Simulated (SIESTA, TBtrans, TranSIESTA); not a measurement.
# Transport through 11 atomic layers of CdS(001), S-terminated, between Ag(100) leads (relaxed at zero bias, lead layers held), part 2 of 4

A study of how the conductance of 11 atomic layers of CdS(001), S-terminated, between Ag(100) leads (relaxed at zero bias, lead layers held) changes with the level of theory. The current runs along the third cell vector; the first and last atoms are layers of the leads.

SIESTA 5.4.2, TranSIESTA 5.4.2 and TBtrans 5.4.2; PBE, numerical atomic orbitals (DZP), PseudoDojo norm-conserving files converted to PSML; other levels are named step by step (the session's first sound run).

So far. Step 2 (Relaxation with the leads held): The path lists 7 of the run's 8 geometries; the energy of the last one is missing from the table. From the first geometry to the last the energy changes by -0.256 eV. Step 3 (The electrode): SIESTA lists orbital radii in bohr. The longest on the lead's atoms, 6.90 bohr, is 3.65 Å, so two such orbitals overlap up to 7.30 Å; the nearest atoms of layers two apart are 10.58 Å apart.

## 4. The junction at zero bias

This step: PBE, numerical atomic orbitals (DZP), PseudoDojo norm-conserving files converted to PSML; open system by non-equilibrium Green functions (TranSIESTA 5.4.2).

System of this step: 11 atomic layers of CdS(001), S-terminated, between Ag(100) leads as built, then relaxed. The cell holds 37 atoms: 26 Ag, 6 S and 5 Cd. Cell: a = 4.150 Å, b = 4.150 Å, c = 42.976 Å, α = 90.0°, β = 90.0°, γ = 90.0°. Regions: left electrode layer, 8 atoms (8 Ag); scattering region, 21 atoms (10 Ag, 6 S and 5 Cd); right electrode layer, 8 atoms (8 Ag). The structure's axis is c.

The scattering region is made self-consistent with the leads attached; the density comes from a contour in the complex plane, and the charge is free to flow in or out.

Input file DEV.fdf:

```
SystemLabel DEV
NumberOfAtoms 37
NumberOfSpecies 3
%block ChemicalSpeciesLabel
  1 47 Ag
  2 16 S
  3 48 Cd
%endblock ChemicalSpeciesLabel
LatticeConstant 1.0 Ang
%block LatticeVectors
  4.150000 0.000000 0.000000
  0.000000 4.150000 0.000000
  0.000000 0.000000 42.976228
%endblock LatticeVectors
AtomicCoordinatesFormat Ang
%block AtomicCoordinatesAndAtomicSpecies
  0.000000 0.000000 1.037500 1
  2.075000 2.075000 1.037500 1
  2.075000 0.000000 3.112500 1
  0.000000 2.075000 3.112500 1
  0.000000 0.000000 5.187500 1
  2.075000 2.075000 5.187500 1
  2.075000 0.000000 7.262500 1
  0.000000 2.075000 7.262500 1
  -0.000000 -0.000000 9.308546 1
  2.075000 2.075000 9.306970 1
  2.075000 0.000000 11.267102 1
  -0.000000 2.075000 11.468814 1
  0.000000 -0.000000 13.062353 2
  2.075000 0.000000 14.577124 3
  2.075000 2.075000 16.032062 2
  0.000000 2.075000 17.502132 3
  0.000000 0.000000 18.971007 2
  2.075000 0.000000 20.450080 3
  2.075000 2.075000 21.928710 2
  0.000000 2.075000 23.398543 3
  -0.000000 -0.000000 24.870091 2
  2.075000 -0.000000 26.326026 3
  2.075000 2.075000 27.841799 2
  2.075000 -0.000000 29.639188 1
  0.000000 2.075000 29.438311 1
  -0.000000 -0.000000 31.605052 1
  2.075000 2.075000 31.604108 1
  2.075000 0.000000 33.671022 1
  -0.000000 2.075000 33.672633 1
  0.000000 0.000000 35.713728 1
  2.075000 2.075000 35.713728 1
  2.075000 0.000000 37.788728 1
  0.000000 2.075000 37.788728 1
  0.000000 0.000000 39.863728 1
  2.075000 2.075000 39.863728 1
  2.075000 0.000000 41.938728 1
  0.000000 2.075000 41.938728 1
%endblock AtomicCoordinatesAndAtomicSpecies
XC.Functional GGA
XC.Authors PBE
PAO.BasisSize DZP
PAO.EnergyShift 0.01 Ry
PAO.SplitNorm 0.15
Mesh.Cutoff 300 Ry
ElectronicTemperature 300 K
Spin non-polarized
MaxSCFIterations 200
SCF.MustConverge true
SCF.DM.Tolerance 0.002
SCF.H.Tolerance 0.03 eV
TS.SCF.DM.Tolerance 0.0001
TS.SCF.H.Tolerance 2.205e-04 Ry
SCF.Mixer.Method Pulay
SCF.Mixer.Weight 0.05
SCF.Mixer.History 10
WriteMullikenPop 1
%block kgrid.MonkhorstPack
  6 0 0 0.0
  0 6 0 0.0
  0 0 2 0.0
%endblock kgrid.MonkhorstPack
%block TS.Elecs
  Left
  Right
%endblock TS.Elecs
%block TS.Elec.Left
  HS ELEC.TSHS
  DM-init bulk
  chemical-potential Left
  semi-inf-direction -A3
  electrode-position 1
  bulk true
  Eta 0.0001 eV
  Out-of-core true
  tbt.Out-of-core false
%endblock TS.Elec.Left
%block TS.Elec.Right
  HS ELEC.TSHS
  DM-init bulk
  chemical-potential Right
  semi-inf-direction +A3
  electrode-position end -1
  bulk true
  Eta 0.0001 eV
  Out-of-core true
  tbt.Out-of-core false
%endblock TS.Elec.Right
%block TS.ChemPots
  Left
  Right
%endblock TS.ChemPots
%block TS.ChemPot.Left
  mu V/2
  contour.eq
    begin
      C-Left
      T-Left
    end
%endblock TS.ChemPot.Left
%block TS.Contour.C-Left
  part circle
  from -130.0 eV + V/2 to -10 kT + V/2
  points 40
  method g-legendre
%endblock TS.Contour.C-Left
%block TS.Contour.T-Left
  part tail
  from prev to inf
  points 10
  method g-fermi
%endblock TS.Contour.T-Left
%block TS.ChemPot.Right
  mu -V/2
  contour.eq
    begin
      C-Right
      T-Right
    end
%endblock TS.ChemPot.Right
%block TS.Contour.C-Right
  part circle
  from -130.0 eV - V/2 to -10 kT - V/2
  points 40
  method g-legendre
%endblock TS.Contour.C-Right
%block TS.Contour.T-Right
  part tail
  from prev to inf
  points 10
  method g-fermi
%endblock TS.Contour.T-Right
TS.Elecs.Neglect.Principal true
TS.Contours.Eq.Pole 2.5 eV
%block TS.Contours.nEq
  neq
%endblock TS.Contours.nEq
%block TS.Contour.nEq.neq
  part line
  from -|V|/2 - 5 kT to |V|/2 + 5 kT
  delta 0.02 eV
  method mid-rule
%endblock TS.Contour.nEq.neq
Diag.ParallelOverK true
SaveElectrostaticPotential true
DM.UseSaveDM true
SolutionMethod transiesta
TS.Voltage 0 eV
TS.SCF.dQ.Converge false
TS.Contours.nEq.Eta 0.005 eV
```

Started as:

```sh
OMP_NUM_THREADS=1 mpirun -n 4 siesta DEV.fdf > dzp.scf0.out
```

The program printed:

```text
[set-up: chosen lines alone; mixer, timer, moment and ruler lines and repeats of a warning are left out throughout]
                           *  WELCOME TO SIESTA  *
reinit: Reading from file DEV.fdf
reinit: System Label: DEV
Semicore shell(s) with  8 electrons included in the valence for Ag
Semicore shell(s) with  8 electrons included in the valence for Cd
# WARNING: This information might be incomplete!
siesta: System type = bulk
initatomlists: Number of atoms, orbitals, and projectors:     37   667   666
redata: Spin configuration                          = none
redata: Mesh Cutoff                                 =   300.0000 Ry
redata: Max. number of SCF Iter                     =      200
Total number of electrons:   630.000000
siesta: k-grid: Number of k-points = 46
Electrode: Left has very few k-points in the semi-infinite direction, at least 20 is recommended.
ts: Voltage                                         =    0.0000 Volts
ts: Electronic temperature                          =  300.000000 K
ts: Solution method                                 =    BTD
ts:           >> Electrodes <<
ts: >> Left
ts:   Semi-infinite direction for electrode         = negative wrt. E3
ts:   Chemical shift                                =    0.000000 eV
ts:   Electronic temperature                        =  300.000000 K
ts:   Bulk H, S in electrode region                 =    T
ts: >> Right
ts:   Semi-infinite direction for electrode         = positive wrt. E3
ts:   Chemical shift                                =    0.000000 eV
ts:   Electronic temperature                        =  300.000000 K
ts:   Bulk H, S in electrode region                 =    T
ts:            >> Residual contour <<
ts:    Number of poles                              =   16
ts:          >> Equilibrium contour <<
 Left principal cell is perfect!
 Right principal cell is perfect!
Attempting to read DM, EDM from TSDE file... Failed...
Attempting to read DM from file... Failed...
transiesta: Initialization run using siesta
InitMesh: MESH = 48 x 48 x 450 = 1036800
InitMesh: Mesh cutoff (required, used) =   300.000   303.019 Ry
[...]
iscf     Eharris(eV)        E_KS(eV)     FreeEng(eV)     dDmax    Ef(eV) dHmax(eV)
   scf:    1  -134443.701526  -135021.452285  -135021.473282  1.553589 -0.538755145.257322
   scf:    2  -127906.224634  -133073.388784  -133073.429611  0.707867  1.930363614.639091
   scf:    3  -135312.354006  -135206.282279  -135206.305384  0.538771 -0.681998 25.072132
   scf:    4  -135242.775499  -135230.760030  -135230.779775  0.219037 -0.996648 46.945507
   scf:    5  -135246.662641  -135242.261976  -135242.280721  0.046174 -1.084331 34.137536
   scf:    6  -135231.095358  -135252.937349  -135252.961010  0.406355 -1.859057 86.085709
   scf:    7  -135312.169169  -135292.484529  -135292.511379  0.117949 -2.216787 26.696581
   scf:    8  -135301.132429  -135298.498891  -135298.521317  0.133569 -2.634163  6.808115
   scf:    9  -135296.132600  -135298.121521  -135298.141298  0.029074 -2.813966 10.986869
   scf:   10  -135299.004698  -135298.660587  -135298.682241  0.012862 -2.773867  5.345641
   scf:   11  -135298.640266  -135298.777668  -135298.798952  0.018754 -2.741494  1.306023
   scf:   12  -135298.848598  -135298.817406  -135298.839000  0.011538 -2.732868  1.143635
   scf:   13  -135298.832193  -135298.834273  -135298.856377  0.016167 -2.736322  0.605276
   scf:   14  -135298.838573  -135298.836791  -135298.858862  0.001535 -2.742602  0.324615
   scf:   15  -135298.840758  -135298.839204  -135298.861341  0.002905 -2.756255  0.096029
   scf:   16  -135298.840772  -135298.840150  -135298.862412  0.004258 -2.764185  0.067679
   scf:   17  -135298.840706  -135298.840460  -135298.862831  0.003889 -2.771518  0.049100
   scf:   18  -135298.840499  -135298.840482  -135298.862865  0.000394 -2.772101  0.025071
SCF Convergence by DM+H criterion
max |DM_out - DM_in|         :     0.0003938141
max |H_out - H_in|      (eV) :     0.0250706225
SCF cycle converged after 18 iterations
[...]
*  WELCOME TO TRANSIESTA  *
[...]
transiesta: Initializing bulk DM in electrodes.
[...]
transiesta: Charge distribution, target =    630.00000
Total charge                  [Q]  :    630.00320
Device                        [D]  :    325.30115
Left                          [E1] :   151.30580
Left                 / device [C1] :     0.66371
Right                         [E2] :   151.30580
Right                / device [C2] :     0.73254
Other                         [O]  :      0.69420
Excess charge                [dQ]  :  3.19668E-03
ts-q:         D        E1        C1        E2        C2         dQ
ts-q:   325.734   151.306     1.102   151.306     1.138  0.128E+01
[...]
iscf     Eharris(eV)        E_KS(eV)     FreeEng(eV)     dDmax    Ef(eV) dHmax(eV)
ts-scf:    1  -157515.470512  -157509.522763  -157509.522763  0.254423 -2.772101 20.005426
ts-q:   326.022   151.306     0.515   151.306    -0.621 -0.779E+00
ts-scf:    2  -157339.194243  -157440.831329  -157440.831329  0.302015 -2.772101 39.871714
ts-q:   327.671   151.306    -6.312   151.306     1.038 -0.430E+01
[... further lines left out ...]
ts-q:   325.386   151.306     0.885   151.306     0.931  0.508E+00
ts-scf:    9  -157510.239595  -157506.662336  -157506.662336  0.022899 -2.772101  7.100658
ts-q:   325.249   151.306     0.732   151.306     0.758  0.447E-01
ts-scf:   10  -157494.772664  -157501.262363  -157501.262363  0.058540 -2.772101  0.290818
ts-q:   325.347   151.306     0.881   151.306     0.918  0.452E+00
ts-scf:   11  -157511.755136  -157506.524590  -157506.524590  0.048999 -2.772101  6.540219
ts-q:   325.250   151.306     0.769   151.306     0.790  0.114E+00
ts-scf:   12  -157497.831690  -157502.551111  -157502.551111  0.044911 -2.772101  1.368624
ts-q:   325.227   151.306     0.726   151.306     0.734 -0.758E-02
ts-scf:   13  -157498.636491  -157500.637938  -157500.637938  0.012717 -2.772101  0.601262
ts-q:   325.232   151.306     0.742   151.306     0.759  0.393E-01
ts-scf:   14  -157502.326187  -157501.481442  -157501.481442  0.005093 -2.772101  0.293271
ts-q:   325.238   151.306     0.747   151.306     0.768  0.592E-01
ts-scf:   15  -157501.996477  -157501.736018  -157501.736018  0.002224 -2.772101  0.560624
ts-q:   325.235   151.306     0.742   151.306     0.763  0.448E-01
ts-scf:   16  -157501.303161  -157501.522543  -157501.522543  0.001245 -2.772101  0.344340
ts-q:   325.231   151.306     0.736   151.306     0.753  0.262E-01
ts-scf:   17  -157500.894221  -157501.211851  -157501.211851  0.001716 -2.772101  0.069993
ts-q:   325.230   151.306     0.734   151.306     0.751  0.216E-01
ts-scf:   18  -157501.079264  -157501.146194  -157501.146194  0.000381 -2.772101  0.003419
ts-q:   325.230   151.306     0.735   151.306     0.752  0.223E-01
ts-scf:   19  -157501.186766  -157501.166394  -157501.166394  0.000147 -2.772101  0.010609
ts-q:   325.230   151.306     0.734   151.306     0.751  0.216E-01
ts-scf:   20  -157501.142999  -157501.154796  -157501.154796  0.000073 -2.772101  0.001585
SCF Convergence by DM+H criterion
max |DM_out - DM_in|         :     0.0000731674
max |H_out - H_in|      (eV) :     0.0015845851
     Q(TS) - Q(dev)          :     0.0215501531
SCF cycle converged after 20 iterations
[...]
siesta: E_KS(eV) =          -135297.8137
[...]
Max    1.853085    constrained
[...]
Max    1.594839    constrained
[...]
transiesta: Charge distribution, target =    630.00000
Total charge                  [Q]  :    630.02155
Device                        [D]  :    325.22991
Left                          [E1] :   151.30580
Left                 / device [C1] :     0.73439
Right                         [E2] :   151.30580
Right                / device [C2] :     0.75145
Other                         [O]  :      0.69420
Excess charge                [dQ]  :  2.15502E-02
[...]
siesta: Final energy (eV):
siesta:  Band Struct. =  -19964.610431
siesta:       Kinetic =   46504.652562
siesta:       Hartree =  215201.956436
siesta:         Edftu =       0.000000
siesta:       Eso     =       0.000000
siesta:    Ext. field =       0.000000
siesta:         Exch. =  -19077.897559
siesta:         Corr. =   -1119.603906
siesta:     Bulk bias =       0.000000
siesta:   Exch.-corr. =  -20197.501465
siesta:  Ion-electron = -479793.514146
siesta:       Ion-ion =  102986.592899
siesta:       Ekinion =       0.000000
siesta: D3 dispersion =       0.000000
siesta:         Total = -135297.813714
ts:         E-dN  =       0.000000
ts:     Band Stru =  -10132.809789
ts:       Kinetic =   23454.299077
ts:      Ion-elec = -478946.501743
ts:         Total = -157501.154796
siesta:         Fermi =      -2.772101
[...]
WARNING: BASIS_ENTHALPY and BASIS_HARRIS_ENTHALPY files are deprecated. They will be removed in future releases.
[...]
Job completed
Job completed
```

Elapsed: 10 min, on 4 MPI ranks of Arm Neoverse V1, shared host; peak memory 1.4 GiB.

Numbers from this step:

```yaml
orbitals: 667
excess_charge_of_the_open_region: 0.0216 e
```

The open region is not held to a fixed charge; it ends 0.022 electron over neutrality, which is small.

(Part 2 of 4 ends here.)

[Logs are printed without paths, hosts, clocks, repeated set-up lines and the standing remarks that a program may print on its own settings, such as how far it seeks lower states.]

[Hosts, paths, dates, database ids (printed as entryN), source tags and the programs' standing remarks are cut or masked in the printed files.]

[The hand estimate by Mott's formula is printed only where it lies within 25 % of the full integral.]
